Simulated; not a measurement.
# Simulated STM of Pt(111)-(2x2)-Ce, fcc site

What would an STM show on Pt(111)-(2x2)-Ce, fcc site at several biases?

Method: plane-wave DFT, PBE, built-in PAW, in the first sound run; inputs show where later runs differ.

### 1. The structure

The cell holds 17 atoms: 16 Pt and 1 Ce. Cell: a = 5.544 Å, b = 5.544 Å, c = 26.866 Å, α = 90.0°, β = 90.0°, γ = 60.0°. Vacuum lies along c.

### 2. Relaxing the slab

The structure is relaxed first, because levels and dipoles at a surface follow the positions of the outer atoms.

The input, input.yaml:

```yaml
crystal:
  lattice:
    - [5.5437171645, 0.0, 0.0]
    - [2.7718585823, 4.8009998959, 0.0]
    - [0.0, 0.0, 26.8655672099]
  atoms:
    - { symbol: Pt, position: [0.0, 0.0, 0.3163901188] }
    - { symbol: Pt, position: [0.0, 0.5, 0.3163901188] }
    - { symbol: Pt, position: [0.5, 0.0, 0.3163901188] }
    - { symbol: Pt, position: [0.5, 0.5, 0.3163901188] }
    - { symbol: Pt, position: [0.16666667, 0.16666667, 0.4006322655] }
    - { symbol: Pt, position: [0.16666667, 0.66666667, 0.4006322655] }
    - { symbol: Pt, position: [0.66666667, 0.16666667, 0.4006322655] }
    - { symbol: Pt, position: [0.66666667, 0.66666667, 0.4006322655] }
    - { symbol: Pt, position: [0.33333333, 0.33333333, 0.4848744122] }
    - { symbol: Pt, position: [0.33333333, 0.83333333, 0.4848744122] }
    - { symbol: Pt, position: [0.83333333, 0.33333333, 0.4848744122] }
    - { symbol: Pt, position: [0.83333333, 0.83333333, 0.4848744122] }
    - { symbol: Pt, position: [0.0, 0.0, 0.569116559] }
    - { symbol: Pt, position: [0.0, 0.5, 0.569116559] }
    - { symbol: Pt, position: [0.5, 0.0, 0.569116559] }
    - { symbol: Pt, position: [0.5, 0.5, 0.569116559] }
    - { symbol: Ce, position: [0.1666666667, 0.1666666667, 0.6836098812] }
kpoints:
  mp_grid: { grid: [6, 6, 1] }
hamiltonian:
  xc: pbe
scf:
  occupations: { method: fermi_dirac, width: 0.1 }
  convergence: { dr2_threshold: 1.0e-08 }
efield:
  axis: 3
  dipole_correction: true
  ramp_position: 0.97
  ramp_width: 0.06
relax:
  f_tol: 0.015
  max_steps: 90
  constraints: [{ sites: [0, 1, 2, 3, 4, 5, 6, 7] }]
output:
  write_potential: true
  write_density: true
  volumetric_format: npy
```

On the command line:

```bash
$ dft run input.yaml --threads 4 --pin off --max-ram 12288MiB --backend cpu --events-out ev --progress --plain --runs-dir out
```

Numbers of over 12 decimals in the logs are rounded to 6 here.

Output:

```text
Engine: dft, aarch64-unknown-linux-gnu
Pseudopotentials: kind: paw
Pseudopotential: Pt, paw, valence charge 18, recommended cutoff 420 eV (normal), Pt.paw
Pseudopotential: Ce, paw, valence charge 12, recommended cutoff 420 eV (normal), Ce.paw
Functional definition: PBE
  parameter kappa = 0.804
  parameter beta = 0.066725
  exchange = pbe_x(kappa = kappa, mu = beta*pi^2/3)
  correlation = pbe_c(beta = beta)
Crystal: 17 atoms, lattice volume = 715.037 Å³
Basis set: ecut = 420 eV, 13997 PW (Γ), exchange–correlation on 80×80×360 points (8 copies of the dense FFT grid, shifted against one another)
Bands: 180, of which v1, the nominal top of the filled ones, is band 150 counted from 1 (149 counted from 0)
Symmetry: 6 space group operations
Space group: P3m1 (ITA 156), of the structure as read, at distance tolerance 8.9e-5 Å
k-points: 7 of 36 (time reversal used)
Non-local potential: Pt, projectors of the file, l = 0: 3, l = 1: 2, l = 2: 2, l = 3: 1
Non-local potential: Ce, projectors of the file, l = 0: 3, l = 1: 2, l = 2: 2, l = 3: 3
PAW form: soft (Blöchl's): semilocal exchange-correlation on the pseudo side does not see the compensation charge
PAW one-centre angular grid: Pt, 590 points (default); XC on 64 Gauss nodes
PAW one-centre angular grid: Ce, 590 points (default); XC on 64 Gauss nodes
Initial density: superposition of atomic densities (neutral atoms: chi_scale 0, normalization atom), corrected by the library's trained network
Initial wavefunctions: pseudopotential atomic-orbital guess
Functional: x = pbe(κ = 0.804, μ = 0.219515), c = pbe(β = 0.066725)
SCF iter   1: F=—  HF=-206939.343424 eV  |F-HF|=—  |Δ(HF+E_count)|=         —  Δρ=2.09e-2  dr2=1.34e1  ethr=1.77e-3  p=0.387 e·Å  D=9.78e-2 V/Å  ΔV_dip=-2.63 eV  dr2_dipole=5.60e0  V_vac-E_F(+/−)=2.52/5.15 eV  ⟨swp⟩=7.7  Hψ=5034  notcnv=0  defer=4
efield: sawtooth ramp at fractional position 0.9700 (set: `efield.ramp_position`, or a place that a band, a saddle search or an elastic batch's reference lends), width 0.0600; the density the first Hamiltonian is built on has a dipole p = 0.387 e·Å; the dipole correction subtracts the counter field D = 9.78e-2 V/Å, which shifts the + side's vacuum level by -2.63 eV against the − side's; the planar-averaged density in the ramp window peaks in size at 1.5e-5 e/Å³
preconditioner: auto → LDOS  [metal: Δε(μ)=0.017 eV  Ē_g=5.433 eV  σ=0.100 eV  W_gap=0.04  n_scr=152 (ndim 8)  ℏωp=18.1 eV  f_vac=0.553  D(μ)=31.67/eV (n_scr^D=294)  β→1.0]
SCF iter   2: F=—  HF=-206939.441110 eV  |F-HF|=—  |Δ(HF+E_count)|=   9.77e-2  Δρ=4.40e-2  dr2=3.19e1  ethr=1.77e-3  p=0.423 e·Å  D=1.07e-1 V/Å  ΔV_dip=-2.88 eV  dr2_dipole=7.01e0  V_vac-E_F(+/−)=2.84/5.71 eV  ⟨swp⟩=2.0  Hψ=1569  notcnv=0  defer=12
SCF iter   3: F=—  HF=-206939.312035 eV  |F-HF|=—  |Δ(HF+E_count)|=   1.29e-1  Δρ=2.58e-2  dr2=1.15e1  ethr=1.77e-3  p=0.420 e·Å  D=1.06e-1 V/Å  ΔV_dip=-2.86 eV  dr2_dipole=2.25e0  V_vac-E_F(+/−)=2.80/5.66 eV  ⟨swp⟩=1.6  Hψ=1251  notcnv=0  defer=12
SCF iter   4: F=—  HF=-206939.278571 eV  |F-HF|=—  |Δ(HF+E_count)|=   3.35e-2  Δρ=6.29e-3  dr2=7.98e-1  ethr=1.77e-3  p=0.412 e·Å  D=1.04e-1 V/Å  ΔV_dip=-2.80 eV  dr2_dipole=2.66e-3  V_vac-E_F(+/−)=2.74/5.54 eV  ⟨swp⟩=2.0  Hψ=1335  notcnv=0  defer=12
SCF iter   5: F=—  HF=-206939.270474 eV  |F-HF|=—  |Δ(HF+E_count)|=   8.10e-3  Δρ=9.81e-3  dr2=2.02e0  ethr=2.66e-4  p=0.416 e·Å  D=1.05e-1 V/Å  ΔV_dip=-2.83 eV  dr2_dipole=5.16e-1  V_vac-E_F(+/−)=2.83/5.66 eV  ⟨swp⟩=1.7  Hψ=1259  notcnv=0  defer=13  recentre
SCF iter   6: F=—  HF=-206939.259276 eV  |F-HF|=—  |Δ(HF+E_count)|=   1.12e-2  Δρ=4.73e-3  dr2=5.54e-1  ethr=2.66e-4  p=0.414 e·Å  D=1.05e-1 V/Å  ΔV_dip=-2.82 eV  dr2_dipole=1.29e-1  V_vac-E_F(+/−)=2.83/5.64 eV  ⟨swp⟩=1.0  Hψ=1247  notcnv=0  defer=13
SCF iter   7: F=—  HF=-206939.254170 eV  |F-HF|=—  |Δ(HF+E_count)|=   5.11e-3  Δρ=5.49e-4  dr2=4.68e-3  ethr=1.85e-4  p=0.412 e·Å  D=1.04e-1 V/Å  ΔV_dip=-2.80 eV  dr2_dipole=1.19e-3  V_vac-E_F(+/−)=2.86/5.67 eV  ⟨swp⟩=1.3  Hψ=1249  notcnv=0  defer=13
SCF iter   8: F=—  HF=-206939.254034 eV  |F-HF|=—  |Δ(HF+E_count)|=   1.37e-4  Δρ=6.68e-4  dr2=9.03e-3  ethr=1.56e-6  p=0.411 e·Å  D=1.04e-1 V/Å  ΔV_dip=-2.79 eV  dr2_dipole=2.56e-3  V_vac-E_F(+/−)=2.87/5.66 eV  ⟨swp⟩=1.9  Hψ=1727  notcnv=0  defer=13
SCF iter   9: F=—  HF=-206939.254151 eV  |F-HF|=—  |Δ(HF+E_count)|=   1.17e-4  Δρ=4.98e-4  dr2=3.85e-3  ethr=1.56e-6  p=0.410 e·Å  D=1.04e-1 V/Å  ΔV_dip=-2.79 eV  dr2_dipole=8.89e-4  V_vac-E_F(+/−)=2.87/5.65 eV  ⟨swp⟩=1.1  Hψ=1248  notcnv=0  defer=13
SCF iter  10: F=—  HF=-206939.254140 eV  |F-HF|=—  |Δ(HF+E_count)|=   1.12e-5  Δρ=2.59e-4  dr2=1.23e-3  ethr=1.28e-6  p=0.409 e·Å  D=1.04e-1 V/Å  ΔV_dip=-2.78 eV  dr2_dipole=3.07e-4  V_vac-E_F(+/−)=2.87/5.65 eV  ⟨swp⟩=1.1  Hψ=1248  notcnv=0  defer=13
SCF iter  11: F=—  HF=-206939.254072 eV  |F-HF|=—  |Δ(HF+E_count)|=   6.78e-5  Δρ=3.86e-5  dr2=6.00e-5  ethr=4.09e-7  p=0.409 e·Å  D=1.04e-1 V/Å  ΔV_dip=-2.78 eV  dr2_dipole=3.41e-5  V_vac-E_F(+/−)=2.87/5.65 eV  ⟨swp⟩=1.0  Hψ=1247  notcnv=0  defer=13
SCF iter  12: F=—  HF=-206939.254113 eV  |F-HF|=—  |Δ(HF+E_count)|=   4.07e-5  Δρ=4.76e-5  dr2=4.90e-5  ethr=2.00e-8  p=0.409 e·Å  D=1.03e-1 V/Å  ΔV_dip=-2.78 eV  dr2_dipole=1.86e-5  V_vac-E_F(+/−)=2.87/5.65 eV  ⟨swp⟩=2.1  Hψ=1536  notcnv=0  defer=13
SCF iter  13: F=—  HF=-206939.254056 eV  |F-HF|=—  |Δ(HF+E_count)|=   5.67e-5  Δρ=1.05e-5  dr2=1.34e-6  ethr=1.63e-8  p=0.409 e·Å  D=1.03e-1 V/Å  ΔV_dip=-2.78 eV  dr2_dipole=1.11e-12  V_vac-E_F(+/−)=2.87/5.65 eV  ⟨swp⟩=1.0  Hψ=1247  notcnv=0  defer=13
SCF iter  14: F=—  HF=-206939.254431 eV  |F-HF|=—  |Δ(HF+E_count)|=   3.75e-4  Δρ=7.14e-6  dr2=9.04e-7  ethr=4.48e-10  p=0.409 e·Å  D=1.03e-1 V/Å  ΔV_dip=-2.78 eV  dr2_dipole=1.03e-7  V_vac-E_F(+/−)=2.87/5.65 eV  ⟨swp⟩=2.0  Hψ=1916  notcnv=0  defer=13
SCF iter  15: F=—  HF=-206939.254431 eV  |F-HF|=—  |Δ(HF+E_count)|=   2.05e-7  Δρ=2.97e-6  dr2=2.62e-7  ethr=3.01e-10  p=0.409 e·Å  D=1.03e-1 V/Å  ΔV_dip=-2.78 eV  dr2_dipole=3.04e-10  V_vac-E_F(+/−)=2.87/5.65 eV  ⟨swp⟩=1.6  Hψ=1277  notcnv=0  defer=13
SCF iter  16: F=—  HF=-206939.254431 eV  |F-HF|=—  |Δ(HF+E_count)|=   1.25e-8  Δρ=3.21e-6  dr2=2.82e-7  ethr=8.75e-11  p=0.409 e·Å  D=1.03e-1 V/Å  ΔV_dip=-2.78 eV  dr2_dipole=4.01e-8  V_vac-E_F(+/−)=2.87/5.65 eV  ⟨swp⟩=1.9  Hψ=1337  notcnv=0  defer=13
SCF iter  17: F=—  HF=-206939.254431 eV  |F-HF|=—  |Δ(HF+E_count)|=   3.46e-8  Δρ=1.68e-6  dr2=1.08e-7  ethr=8.75e-11  p=0.409 e·Å  D=1.03e-1 V/Å  ΔV_dip=-2.78 eV  dr2_dipole=2.69e-8  V_vac-E_F(+/−)=2.87/5.65 eV  ⟨swp⟩=1.6  Hψ=1386  notcnv=0  defer=13
[...]
efield: sawtooth ramp at fractional position 0.9700 (set: `efield.ramp_position`, or a place that a band, a saddle search or an elastic batch's reference lends), width 0.0600; the density the first Hamiltonian is built on has a dipole p = 0.525 e·Å; the dipole correction subtracts the counter field D = 1.33e-1 V/Å, which shifts the + side's vacuum level by -3.57 eV against the − side's; the planar-averaged density in the ramp window peaks in size at 2.4e-6 e/Å³
preconditioner: auto → LDOS  [metal: Δε(μ)=0.019 eV  Ē_g=5.645 eV  σ=0.100 eV  W_gap=0.05  n_scr=152 (ndim 8)  ℏωp=18.1 eV  f_vac=0.570  D(μ)=27.42/eV (n_scr^D=220)  β→1.0]
SCF iter   2: F=—  HF=-206942.146263 eV  |F-HF|=—  |Δ(HF+E_count)|=   4.85e-4  Δρ=3.00e-4  dr2=1.03e-3  ethr=9.22e-6  p=0.526 e·Å  D=1.33e-1 V/Å  ΔV_dip=-3.58 eV  dr2_dipole=1.25e-4  V_vac-E_F(+/−)=2.11/5.69 eV  ⟨swp⟩=2.0  Hψ=1458  notcnv=0  defer=17
SCF iter   3: F=—  HF=-206942.146263 eV  |F-HF|=—  |Δ(HF+E_count)|=   4.55e-7  Δρ=1.57e-4  dr2=1.72e-4  ethr=3.45e-7  p=0.526 e·Å  D=1.33e-1 V/Å  ΔV_dip=-3.58 eV  dr2_dipole=2.04e-6  V_vac-E_F(+/−)=2.12/5.69 eV  ⟨swp⟩=2.4  Hψ=2360  notcnv=0  defer=17
SCF iter   4: F=—  HF=-206942.146232 eV  |F-HF|=—  |Δ(HF+E_count)|=   3.06e-5  Δρ=4.99e-5  dr2=1.96e-5  ethr=5.74e-8  p=0.526 e·Å  D=1.33e-1 V/Å  ΔV_dip=-3.58 eV  dr2_dipole=4.05e-9  V_vac-E_F(+/−)=2.12/5.69 eV  ⟨swp⟩=2.7  Hψ=2374  notcnv=0  defer=17
SCF iter   5: F=—  HF=-206942.146499 eV  |F-HF|=—  |Δ(HF+E_count)|=   2.66e-4  Δρ=1.27e-5  dr2=3.79e-6  ethr=6.52e-9  p=0.526 e·Å  D=1.33e-1 V/Å  ΔV_dip=-3.58 eV  dr2_dipole=6.96e-7  V_vac-E_F(+/−)=2.12/5.69 eV  ⟨swp⟩=2.3  Hψ=1902  notcnv=0  defer=17
SCF iter   6: F=—  HF=-206942.146501 eV  |F-HF|=—  |Δ(HF+E_count)|=   2.06e-6  Δρ=5.21e-6  dr2=5.45e-7  ethr=1.26e-9  p=0.526 e·Å  D=1.33e-1 V/Å  ΔV_dip=-3.57 eV  dr2_dipole=2.02e-8  V_vac-E_F(+/−)=2.12/5.69 eV  ⟨swp⟩=2.1  Hψ=1788  notcnv=0  defer=17
SCF iter   7: F=—  HF=-206942.146501 eV  |F-HF|=—  |Δ(HF+E_count)|=   1.35e-7  Δρ=2.16e-6  dr2=7.33e-8  ethr=1.82e-10  p=0.526 e·Å  D=1.33e-1 V/Å  ΔV_dip=-3.57 eV  dr2_dipole=3.08e-9  V_vac-E_F(+/−)=2.12/5.69 eV  ⟨swp⟩=2.1  Hψ=1946  notcnv=0  defer=17
SCF iter   8: F=—  HF=-206942.146501 eV  |F-HF|=—  |Δ(HF+E_count)|=   4.37e-8  Δρ=1.19e-6  dr2=2.25e-8  ethr=3.33e-12  p=0.526 e·Å  D=1.33e-1 V/Å  ΔV_dip=-3.57 eV  dr2_dipole=1.23e-9  V_vac-E_F(+/−)=2.12/5.69 eV  ⟨swp⟩=10.0  Hψ=9656  notcnv=0
SCF iter   9: F=-206942.146501 eV  HF=-206942.146501 eV  |F-HF|=1.48e-9  |Δ(HF+E_count)|=   6.24e-8  Δρ=5.56e-7  dr2=6.53e-9  ethr=3.33e-12  p=0.526 e·Å  D=1.33e-1 V/Å  ΔV_dip=-3.57 eV  dr2_dipole=1.02e-9  V_vac-E_F(+/−)=2.12/5.69 eV  ⟨swp⟩=9.3  Hψ=8754  notcnv=0
SCF 8 converged in 9 iterations: F = -206942.146501 eV  dr2 = 6.53e-9
relax step   8: F+E_penalty+E_count = -206942.14650120 eV  Δ(F+E_penalty+E_count) = -1.933e-4 eV  max|allowed force component| = 5.447e-3 eV/Å  Δτ_max = 0.0109 Å  (9 SCF iters, accepted)
NSCF: frozen V_eff on 7 k-points
the band table was solved once a step of the walk had ended and its energy, with any forces and stress, was formed, with the checks that follow a solve (5029 applications of the Hamiltonian). They found nothing against the state; the energy, forces and stress were not computed again (output.eigenvalues in the input reference)
WARN: The output density's exchange-correlation potential varies sharply where the density is thin. Do not read a vacuum level from v_tot or v_xc, or from such a field of the output density. On a cell that repeats whose density bears no net charge and no dipole along the vacuum's axis use v_es (v_loc + v_h of the components); under efield.dipole_correction with no amplitude use v_es + v_field, which holds any externa [...]
SCF converged after 9 iterations
Free energy (F): -206942.146501 eV
Harris-Foulkes:  -206942.146501 eV  (|F-HF|=1.48e-9)
Internal energy: -206941.200666 eV  (E = F + TS)
E sigma→0 (E₀):  -206941.673584 eV
Entropy (-TS):   -0.945835 eV (-55.637 meV/atom)
Fermi energy:    6.137602 eV
Dipole field:    D = 0.133089 V/Å  (p = 0.525908 e·Å, saw-weighted, corrected)
Work function:   Φ+ = 2.1164 eV   Φ− = 5.6920 eV
Levels:          The Fermi level and band energies are counted from a zero that moves with the ramp; work functions are not
--- Per-component energies (eV) ---
  E_band       = -7049.626181
  E_kinetic    = 10560.717281
  E_local      = -582770.652497  (includes V_loc(G=0)·N_el)
  E_nonlocal   = 3164.784389
  E_hartree    = 285805.748285
  E_xc         = -4402.688197
  E_vxc        = -5080.677310  (∫ρ·V_xc dr)
  E_paw        = -156745.875587  (= ΣΔE_a)
  E_vpaw       = -4584.681080  (= ΣTr[D̂ρ^β])
  E_aug_tail   = 0.003218  (compensation charges beyond the density's cutoff)
  E_efield     = 0.034996  (sawtooth field / dipole correction)
  E_vefield    = 49.410370  (∫n·V_field dr)
  E_ewald      = 237446.727446
  E_smearing   = -0.945835  (= −TS)
  E_closure    = 0.000000  (closes the sum)
  Σ components = -206942.146501   (vs F -206942.146501, Δ=0.00e0)
--- Forces (eV/Å), atoms counted from 1 ---
  atom   1  Pt     0.00115701     0.00066800    -0.52692799
  atom   2  Pt    -0.00000000    -0.00133600    -0.52692799
  atom   3  Pt    -0.00115701     0.00066800    -0.52692799
  atom   4  Pt    -0.00000000    -0.00000000    -0.46129556
  atom   5  Pt     0.00000000     0.00000000     0.62828957
  atom   6  Pt     0.07837480    -0.04524971     0.46981760
  atom   7  Pt     0.00000000     0.09049943     0.46981760
  atom   8  Pt    -0.07837480    -0.04524971     0.46981760
  atom   9  Pt     0.00095642     0.00055219    -0.00039376
  atom  10  Pt    -0.00000000    -0.00110437    -0.00039376
  atom  11  Pt    -0.00095642     0.00055219    -0.00039376
  atom  12  Pt     0.00000000     0.00000000     0.00544738
  atom  13  Pt    -0.00052259    -0.00030172     0.00131435
  atom  14  Pt     0.00000000     0.00060344     0.00131435
  atom  15  Pt     0.00052259    -0.00030172     0.00131435
  atom  16  Pt    -0.00000000     0.00000000    -0.00085038
  atom  17  Ce    -0.00000000     0.00000000    -0.00302901
  max |Σ_I F_I| component: 7.39e-6 eV/Å
--- Band table (eV; the first three rows and the last of 7) ---
  k-point 0: bands = [... 146 lower, 6.3905, 6.4065, 6.4218, 6.4914, 6.4914, 6.5285, 6.5285, 6.5440, ... 26 higher]
  k-point 1: bands = [... 146 lower, 6.1052, 6.1221, 6.1605, 6.2761, 6.3746, 6.3974, 6.4182, 6.4481, ... 26 higher]
  k-point 2: bands = [... 146 lower, 5.7045, 5.9358, 6.0015, 6.0658, 6.1195, 6.3022, 6.3575, 6.3764, ... 26 higher]
  k-point 6: bands = [... 146 lower, 5.7157, 5.7176, 5.7395, 5.7403, 5.7683, 5.8237, 5.8423, 5.8978, ... 26 higher]
--- Relaxed structure (8 steps of the walk, 8 accepted, 0 SCFs on fresh bases) ---
  F+E_penalty+E_count = -206942.14650120 eV   max|allowed force component| = 5.447e-3 eV/Å
  atoms:
    - { symbol: Pt, position: [-1.7959490104491818e-17, -1.795949010449182e-17, 0.3163901188] }
    - { symbol: Pt, position: [0.0, 0.500000, 0.3163901188] }
    - { symbol: Pt, position: [0.500000, -1.7959490104491818e-17, 0.3163901188] }
    - { symbol: Pt, position: [0.5, 0.500000, 0.3163901188] }
    - { symbol: Pt, position: [0.166667, 0.166667, 0.4006322655] }
    - { symbol: Pt, position: [0.166667, 0.666667, 0.4006322655] }
    - { symbol: Pt, position: [0.666667, 0.166667, 0.4006322655] }
    - { symbol: Pt, position: [0.666667, 0.666667, 0.4006322655] }
    - { symbol: Pt, position: [0.333919, 0.333919, 0.488239] }
    - { symbol: Pt, position: [0.333919, 0.832162, 0.488239] }
    - { symbol: Pt, position: [0.832162, 0.333919, 0.488239] }
    - { symbol: Pt, position: [0.833333, 0.833333, 0.485798] }
    - { symbol: Pt, position: [-0.00433076, -0.00433076, 0.577294] }
    - { symbol: Pt, position: [-0.00433076, 0.508662, 0.577294] }
    - { symbol: Pt, position: [0.508662, -0.00433076, 0.577294] }
    - { symbol: Pt, position: [0.5, 0.500000, 0.581008] }
    - { symbol: Ce, position: [0.166667, 0.166667, 0.652794] }
```

Run time: 5 min. Hardware: 4 threads of Arm Neoverse V1, shared host; peak memory 2.8 GiB; 20 min of CPU time.

This run has no spin polarisation, although Ce can carry a moment.

The steps of the relaxation:

```
step  energy less that of the first step (eV)  largest force component (eV/Å)
   1                                   0.0000                          2.9338
   2                                  -1.0483                          3.2742
   3                                  -1.8816                          3.1117
   4                                  -2.5476                          2.1360
   5                                  -2.8551                          0.4614
   6                                  -2.8874                          0.2075
   7                                  -2.8919                          0.0440
   8                                  -2.8921                          0.0054
```

Forces are held to the 6 operations that the run works with; a distortion that breaks them can't arise in this run.

The atoms that moved most (Å):

```
atom      dx      dy      dz  length
Ce17   0.000   0.000  -0.828   0.828
Pt16   0.000   0.000   0.319   0.319
Pt13  -0.036  -0.021   0.220   0.224
Pt14   0.000   0.042   0.220   0.224
Pt15   0.036  -0.021   0.220   0.224
 Pt9   0.005   0.003   0.090   0.091
Pt11  -0.005   0.003   0.090   0.091
Pt10   0.000  -0.006   0.090   0.091
```

This step gave:

- energy at zero smearing: -206941.6736 eV
- work function, upper face: 2.116 eV
- work function, lower face: 5.692 eV
- dipole along the normal: 0.5259 e·Å
- step between the vacuum levels: -3.576 eV

The relaxation took 8 steps and lowered the energy by 2.9 eV; the largest force on the free atoms ends at 0.0054 eV/Å.

The work function of the upper face is 2.12 eV.

(Continued in part 2 of 3.)

[Logs are printed without paths, hosts, clocks, repeated set-up lines and the standing remarks that a program may print on its own settings, such as how far it seeks lower states.]

[Hosts, paths, dates, database ids (printed as entryN), source tags and the programs' standing remarks are cut or masked in the printed files.]
